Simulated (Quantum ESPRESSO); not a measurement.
# LaP (invented, zincblende type): band edges, effective masses and transport, part 2 of 6

Wanted: the gap, valleys, effective masses and constant-relaxation-time transport of LaP (invented, zincblende type).

Quantum ESPRESSO 7.5; DFT PBE, scalar-relativistic, plane waves, SSSP efficiency pseudopotentials.

So far, gap on the ground-state mesh (eV): step 2 (a first look on a coarse mesh) 1.42.

## Step 3: Relaxation

Band edges move by tens of meV for each per cent of volume, so cell and ions are relaxed before anything is read from the bands.

relax.in

```
&control
   calculation = 'vc-relax'
   prefix = 'x'
   outdir = './tmp'
   pseudo_dir = './pseudo'
   tprnfor = .true.
   tstress = .true.
   forc_conv_thr = 2.0d-05
   etot_conv_thr = 1.0d-07
   nstep = 40
/
&system
   ibrav = 0
   nat = 2
   ntyp = 2
   ecutwfc = 45.0
   ecutrho = 360.0
   occupations = 'fixed'
   nbnd = 10
/
&electrons
   conv_thr = 1.0d-11
   mixing_beta = 0.7
   electron_maxstep = 100
/
&ions
/
&cell
   press_conv_thr = 0.1
/
ATOMIC_SPECIES
 La    138.9055  La.upf
 P      30.9738  P.upf
CELL_PARAMETERS angstrom
     0.000000000    3.660400000    3.660400000
     3.660400000    0.000000000    3.660400000
     3.660400000    3.660400000    0.000000000
ATOMIC_POSITIONS crystal
 La     0.000000000   0.000000000   0.000000000
 P      0.250000000   0.250000000   0.250000000
K_POINTS automatic
 6 6 6 0 0 0
```

Launch:

```console
$ OMP_NUM_THREADS=1 mpirun -n 4 pw.x -nk 4 -in relax.in > relax.out
```

The program printed:

```text
[banner, memory and clock lines left out]
Program PWSCF v.7.5

     file La.upf: wavefunction(s)  6S 0P 5D 0D 4F 0F renormalized
     Message from routine setup:
     using ibrav=0 with symmetry is DISCOURAGED, use correct ibrav instead

     G-vector sticks info

     bravais-lattice index     =            0
     lattice parameter (alat)  =       9.7823  a.u.
     unit-cell volume          =     661.9303 (a.u.)^3
     number of atoms/cell      =            2
     number of atomic types    =            2
     number of electrons       =        16.00
     number of Kohn-Sham states=           10
     kinetic-energy cutoff     =      45.0000  Ry
     charge density cutoff     =     360.0000  Ry
     scf convergence threshold =      1.0E-11
     mixing beta               =       0.7000
     number of iterations used =            8  plain     mixing
     energy convergence thresh.=      1.0E-07
     force convergence thresh. =      2.0E-05
     press convergence thresh. =      1.0E-01
     Exchange-correlation= PBE
                           (   1   4   3   4   0   0   0)
     nstep                     =           40

     celldm(1)=   9.782332  celldm(2)=   0.000000  celldm(3)=   0.000000
     celldm(4)=   0.000000  celldm(5)=   0.000000  celldm(6)=   0.000000

     crystal axes: (cart. coord. in units of alat)
               a(1) = (   0.000000   0.707107   0.707107 )
               a(2) = (   0.707107   0.000000   0.707107 )
               a(3) = (   0.707107   0.707107   0.000000 )

     reciprocal axes: (cart. coord. in units 2 pi/alat)
               b(1) = ( -0.707107  0.707107  0.707107 )
               b(2) = (  0.707107 -0.707107  0.707107 )
               b(3) = (  0.707107  0.707107 -0.707107 )

     PseudoPot. # 1 for La read from file:
     ./pseudo/La.upf
     Pseudo is Projector augmented-wave + core cor, Zval = 11.0
     Shape of augmentation charge: BESSEL
     Using radial grid of 1101 points,  8 beta functions with:
                l(1) =   0
                l(2) =   0
                l(3) =   1
                l(4) =   1
                l(5) =   2
                l(6) =   2
                l(7) =   3
                l(8) =   3
     Q(r) pseudized with 0 coefficients

     PseudoPot. # 2 for P  read from file:
     ./pseudo/P.upf
     Pseudo is Ultrasoft + core correction, Zval =  5.0
     Using radial grid of 1147 points,  6 beta functions with:
                l(1) =   0
                l(2) =   0
                l(3) =   1
                l(4) =   1
                l(5) =   2
                l(6) =   2
     Q(r) pseudized with 0 coefficients

     atomic species   valence    mass     pseudopotential
     La               11.00   138.90550     La( 1.00)
     P                 5.00    30.97380     P ( 1.00)

     24 Sym. Ops. (no inversion) found

   Cartesian axes

     site n.     atom                  positions (alat units)
         1        La     tau(   1) = (   0.0000000   0.0000000   0.0000000  )
         2        P      tau(   2) = (   0.3535534   0.3535534   0.3535534  )

     number of k points=    16
                       cart. coord. in units 2pi/alat
        k(    1) = (   0.0000000   0.0000000   0.0000000), wk =   0.0092593
        k(    2) = (   0.1178511   0.1178511  -0.1178511), wk =   0.0740741
        k(    3) = (   0.2357023   0.2357023  -0.2357023), wk =   0.0740741
        k(    4) = (  -0.3535534  -0.3535534   0.3535534), wk =   0.0370370
        k(    5) = (   0.2357023   0.0000000  -0.0000000), wk =   0.0555556
        k(    6) = (   0.3535534   0.1178511  -0.1178511), wk =   0.2222222
        k(    7) = (  -0.2357023  -0.4714045   0.4714045), wk =   0.2222222
        k(    8) = (  -0.1178511  -0.3535534   0.3535534), wk =   0.2222222
        k(    9) = (   0.0000000  -0.2357023   0.2357023), wk =   0.1111111
        k(   10) = (   0.4714045   0.0000000  -0.0000000), wk =   0.0555556
        k(   11) = (  -0.1178511  -0.5892557   0.5892557), wk =   0.2222222
        k(   12) = (  -0.0000000  -0.4714045   0.4714045), wk =   0.1111111
        k(   13) = (  -0.7071068   0.0000000   0.0000000), wk =   0.0277778
        k(   14) = (  -0.2357023  -0.4714045   0.7071068), wk =   0.2222222
        k(   15) = (  -0.1178511  -0.3535534   0.5892557), wk =   0.2222222
        k(   16) = (  -0.7071068   0.2357023   0.0000000), wk =   0.1111111

     Dense  grid:    76393 G-vectors     FFT dimensions: (  60,  60,  60)

     Smooth grid:    26933 G-vectors     FFT dimensions: (  45,  45,  45)

     Initial potential from superposition of free atoms

     starting charge      15.9913, renormalised to      16.0000

     negative rho (up, down):  3.758E-05 0.000E+00
     Starting wfcs are   36 randomized atomic wfcs
     Checking if some PAW data can be deallocated...

     per-process dynamical memory:    71.4 Mb

     Self-consistent Calculation

     iteration #  1     ecut=    45.00 Ry     beta= 0.70
     Davidson diagonalization with overlap
     ethr =  1.00E-02,  avg # of iterations =  1.1

     negative rho (up, down):  2.783E-04 0.000E+00

     total energy              =    -472.21948299 Ry
     estimated scf accuracy    <       0.33435156 Ry

     iteration #  2     ecut=    45.00 Ry     beta= 0.70
     Davidson diagonalization with overlap
     ethr =  2.09E-03,  avg # of iterations =  5.6

     total energy              =    -471.80574900 Ry
     estimated scf accuracy    <       2.40917903 Ry

     iteration #  3     ecut=    45.00 Ry     beta= 0.70
     Davidson diagonalization with overlap
     ethr =  2.09E-03,  avg # of iterations =  4.6

     total energy              =    -472.36762225 Ry
     estimated scf accuracy    <       0.08041263 Ry

     iteration #  4     ecut=    45.00 Ry     beta= 0.70
     Davidson diagonalization with overlap
     ethr =  5.03E-04,  avg # of iterations =  5.0

     total energy              =    -472.38064394 Ry
     estimated scf accuracy    <       0.02521721 Ry

     iteration #  5     ecut=    45.00 Ry     beta= 0.70
     Davidson diagonalization with overlap
     ethr =  1.58E-04,  avg # of iterations =  3.3

     negative rho (up, down):  1.384E-05 0.000E+00

     total energy              =    -472.38237767 Ry
     estimated scf accuracy    <       0.00897060 Ry

     iteration #  6     ecut=    45.00 Ry     beta= 0.70
     Davidson diagonalization with overlap
     ethr =  5.61E-05,  avg # of iterations =  3.3

     negative rho (up, down):  3.956E-05 0.000E+00

     total energy              =    -472.38089083 Ry
     estimated scf accuracy    <       0.00519130 Ry

     iteration #  7     ecut=    45.00 Ry     beta= 0.70
[...]
Q(r) pseudized with 0 coefficients

     PseudoPot. # 2 for P  read from file:
     ./pseudo/P.upf
     Pseudo is Ultrasoft + core correction, Zval =  5.0
     Using radial grid of 1147 points,  6 beta functions with:
                l(1) =   0
                l(2) =   0
                l(3) =   1
                l(4) =   1
                l(5) =   2
                l(6) =   2
     Q(r) pseudized with 0 coefficients

     atomic species   valence    mass     pseudopotential
     La               11.00   138.90550     La( 1.00)
     P                 5.00    30.97380     P ( 1.00)

     24 Sym. Ops. (no inversion) found

   Cartesian axes

     site n.     atom                  positions (alat units)
         1        La     tau(   1) = (  -0.0000000   0.0000000  -0.0000000  )
         2        P      tau(   2) = (   0.3201148   0.3201148   0.3201148  )

     number of k points=    16
                       cart. coord. in units 2pi/alat
[...]
k(    9) = (   0.0000000  -0.2603233   0.2603233), wk =   0.1111111
        k(   10) = (   0.5206466   0.0000000   0.0000000), wk =   0.0555556
        k(   11) = (  -0.1301616  -0.6508082   0.6508082), wk =   0.2222222
        k(   12) = (  -0.0000000  -0.5206466   0.5206466), wk =   0.1111111
        k(   13) = (  -0.7809699   0.0000000  -0.0000000), wk =   0.0277778
        k(   14) = (  -0.2603233  -0.5206466   0.7809699), wk =   0.2222222
        k(   15) = (  -0.1301616  -0.3904849   0.6508082), wk =   0.2222222
        k(   16) = (  -0.7809699   0.2603233  -0.0000000), wk =   0.1111111

     Dense  grid:    56833 G-vectors     FFT dimensions: (  54,  54,  54)

     Smooth grid:    19987 G-vectors     FFT dimensions: (  40,  40,  40)

     Initial potential from superposition of free atoms

     starting charge      15.9913, renormalised to      16.0000

[...]
Starting wfcs are   36 randomized atomic wfcs
     Checking if some PAW data can be deallocated...

     per-process dynamical memory:    67.9 Mb

     Self-consistent Calculation

[...]
c_bands:  1 eigenvalues not converged
     c_bands:  2 eigenvalues not converged
     c_bands:  2 eigenvalues not converged
     c_bands:  3 eigenvalues not converged
[...]
total energy              =    -472.44026764 Ry
[...]
iteration # 39     ecut=    45.00 Ry     beta= 0.70
     Davidson diagonalization with overlap
     ethr =  1.58E-13,  avg # of iterations =  1.8

[...]
total energy              =    -472.44026764 Ry
     estimated scf accuracy    <          7.6E-11 Ry

     iteration # 40     ecut=    45.00 Ry     beta= 0.70
     Davidson diagonalization with overlap
     ethr =  1.58E-13,  avg # of iterations =  4.1

[...]
total energy              =    -472.44026764 Ry
     estimated scf accuracy    <          1.5E-11 Ry

     iteration # 41     ecut=    45.00 Ry     beta= 0.70
     Davidson diagonalization with overlap
     ethr =  1.00E-13,  avg # of iterations =  1.0

     negative rho (up, down):  8.814E-05 0.000E+00

     total energy              =    -472.44026764 Ry
     estimated scf accuracy    <          1.9E-11 Ry

     iteration # 42     ecut=    45.00 Ry     beta= 0.70
     Davidson diagonalization with overlap
     ethr =  1.00E-13,  avg # of iterations =  1.5

     negative rho (up, down):  8.814E-05 0.000E+00

     total energy              =    -472.44026764 Ry
     estimated scf accuracy    <          1.0E-11 Ry

     iteration # 43     ecut=    45.00 Ry     beta= 0.70
     Davidson diagonalization with overlap
     ethr =  1.00E-13,  avg # of iterations =  1.9

     negative rho (up, down):  8.814E-05 0.000E+00

     total energy              =    -472.44026764 Ry
     estimated scf accuracy    <          2.7E-12 Ry

     iteration # 44     ecut=    45.00 Ry     beta= 0.70
     Davidson diagonalization with overlap
     ethr =  1.00E-13,  avg # of iterations =  1.4

     negative rho (up, down):  8.814E-05 0.000E+00

     total energy              =    -472.44026764 Ry
     estimated scf accuracy    <          8.7E-13 Ry

     iteration # 45     ecut=    45.00 Ry     beta= 0.70
     Davidson diagonalization with overlap
     ethr =  1.00E-13,  avg # of iterations =  1.1

     negative rho (up, down):  8.814E-05 0.000E+00

     total energy              =    -472.44026764 Ry
     estimated scf accuracy    <          2.3E-13 Ry

     iteration # 46     ecut=    45.00 Ry     beta= 0.70
     Davidson diagonalization with overlap
     ethr =  1.00E-13,  avg # of iterations =  1.3

     negative rho (up, down):  8.814E-05 0.000E+00

     End of self-consistent calculation

          k = 0.0000 0.0000 0.0000 (  2445 PWs)   bands (ev):

[...]
k = 0.1302 0.1302-0.1302 (  2535 PWs)   bands (ev):

[...]
k = 0.2603 0.2603-0.2603 (  2497 PWs)   bands (ev):

[...]
k =-0.3905-0.3905 0.3905 (  2512 PWs)   bands (ev):

[...]
k = 0.2603 0.0000 0.0000 (  2541 PWs)   bands (ev):

[...]
k = 0.3905 0.1302-0.1302 (  2514 PWs)   bands (ev):

[...]
k =-0.2603-0.5206 0.5206 (  2496 PWs)   bands (ev):

[...]
k =-0.1302-0.3905 0.3905 (  2497 PWs)   bands (ev):

[...]
k = 0.0000-0.2603 0.2603 (  2511 PWs)   bands (ev):

   -26.1674  -9.9899  -9.8808  -9.8463  -2.3494   4.2498   4.6990   4.7591
     8.1153   8.1241

          k = 0.5206 0.0000 0.0000 (  2494 PWs)   bands (ev):

   -26.1612 -10.0734  -9.8987  -9.8987  -2.1167   3.8427   5.2767   5.2767
     7.2822   8.3722

          k =-0.1302-0.6508 0.6508 (  2500 PWs)   bands (ev):

   -26.1575 -10.1174  -9.9368  -9.9078  -1.9870   3.9973   5.3929   5.4450
     7.3364   8.3107

          k =-0.0000-0.5206 0.5206 (  2512 PWs)   bands (ev):

   -26.1575 -10.0983  -9.9737  -9.8920  -1.9853   4.4182   5.0601   5.2595
     7.3465   8.3126

          k =-0.7810 0.0000-0.0000 (  2498 PWs)   bands (ev):

   -26.1563 -10.1472  -9.9213  -9.9213  -1.9489   3.7922   5.6758   5.6758
     7.3073   8.2851

          k =-0.2603-0.5206 0.7810 (  2492 PWs)   bands (ev):

   -26.1600 -10.0822  -9.9327  -9.8879  -2.0729   4.2189   4.9312   5.2583
     7.6365   8.2326

          k =-0.1302-0.3905 0.6508 (  2494 PWs)   bands (ev):

   -26.1575 -10.1027  -9.9600  -9.9013  -1.9852   4.6167   4.6708   5.4472
     7.3996   8.2703

          k =-0.7810 0.2603-0.0000 (  2520 PWs)   bands (ev):

   -26.1563 -10.1164  -9.9544  -9.9226  -1.9407   4.1893   5.1325   5.6813
     7.2296   8.2508

     highest occupied, lowest unoccupied level (ev):     5.6813    7.2296

!    total energy              =    -472.44026764 Ry
     estimated scf accuracy    <          4.7E-14 Ry

     The total energy is the sum of the following terms:
     one-electron contribution =     -14.42922256 Ry
     hartree contribution      =      13.58141857 Ry
     xc contribution           =     -17.50352125 Ry
     ewald contribution        =     -60.48301641 Ry
     one-center paw contrib.   =    -393.60592599 Ry

     convergence has been achieved in  46 iterations

     negative rho (up, down):  8.814E-05 0.000E+00

     Forces acting on atoms (cartesian axes, Ry/au):

     atom    1 type  1   force =    -0.00000000   -0.00000000    0.00000000
     atom    2 type  2   force =    -0.00000000    0.00000000   -0.00000000

     Total force =     0.000000     Total SCF correction =     0.000000

     Computing stress (Cartesian axis) and pressure

     negative rho (up, down):  8.814E-05 0.000E+00
          total   stress  (Ry/bohr**3)                   (kbar)     P=       -0.05
  -0.00000032  -0.00000000  -0.00000000           -0.05       -0.00       -0.00
  -0.00000000  -0.00000032  -0.00000000           -0.00       -0.05       -0.00
  -0.00000000   0.00000000  -0.00000032           -0.00        0.00       -0.05

     XML data file, charge density, pseudopotentials, collected wavefunctions
```

Run time: 5.5 min. Hardware: 4 MPI ranks of AMD EPYC 9R14 (Zen 4), shared host; peak memory 0.29 GiB; 22 min of CPU time.

The steps of the relaxation:

| step | energy less that of the first step (eV) | largest force (eV/Å) | volume (Å³) |
| --- | --- | --- | --- |
| 1 | 0.0000 | 0.0000 | 98.09 |
| 2 | -0.1816 | 0.0000 | 94.24 |
| 3 | -0.4197 | 0.0000 | 88.66 |
| 4 | -0.6790 | 0.0000 | 80.71 |
| 5 | -0.7701 | 0.0000 | 70.18 |
| 6 | -0.7843 | 0.0000 | 73.20 |
| 7 | -0.7846 | 0.0000 | 72.82 |
| 8 | -0.7846 | 0.0000 | 72.81 |
| 9 | -0.7841 | 0.0000 | 72.81 |

| conventional cell, symmetrised | before | after | change |
| --- | --- | --- | --- |
| a (Å) | 7.321 | 6.628 | -9.5 % |
| b (Å) | 7.321 | 6.628 | -9.5 % |
| c (Å) | 7.321 | 6.628 | -9.5 % |
| volume (Å³/atom) | 49.04 | 36.40 | -25.8 % |

Final coordinates:

```xyz
2
Lattice="0.0000 3.3142 3.3142 3.3142 0.0000 3.3142 3.3142 3.3142 0.0000" Properties=species:S:1:pos:R:3 pbc="T T T"
La    0.0000    0.0000    0.0000
P     1.6571    1.6571    1.6571
```

This step gave:

- free energy: -6427.8773 eV
- energy per atom: -3213.9387 eV
- volume per atom: 36.40 Å³
- pressure: -0.005 GPa
- gap on the ground-state mesh: 1.548 eV

The cell shrank by 25.8 % in volume.

(Part 2 of 6 ends here.)

[Launcher and loader lines and one remark on files are left out of these logs.]

[Logs are printed without paths, hosts, clocks, repeated set-up lines and the standing remarks that a program may print on its own settings, such as how far it seeks lower states.]

[Hosts, paths, dates, database ids (printed as entryN), source tags and the programs' standing remarks are cut or masked in the printed files.]
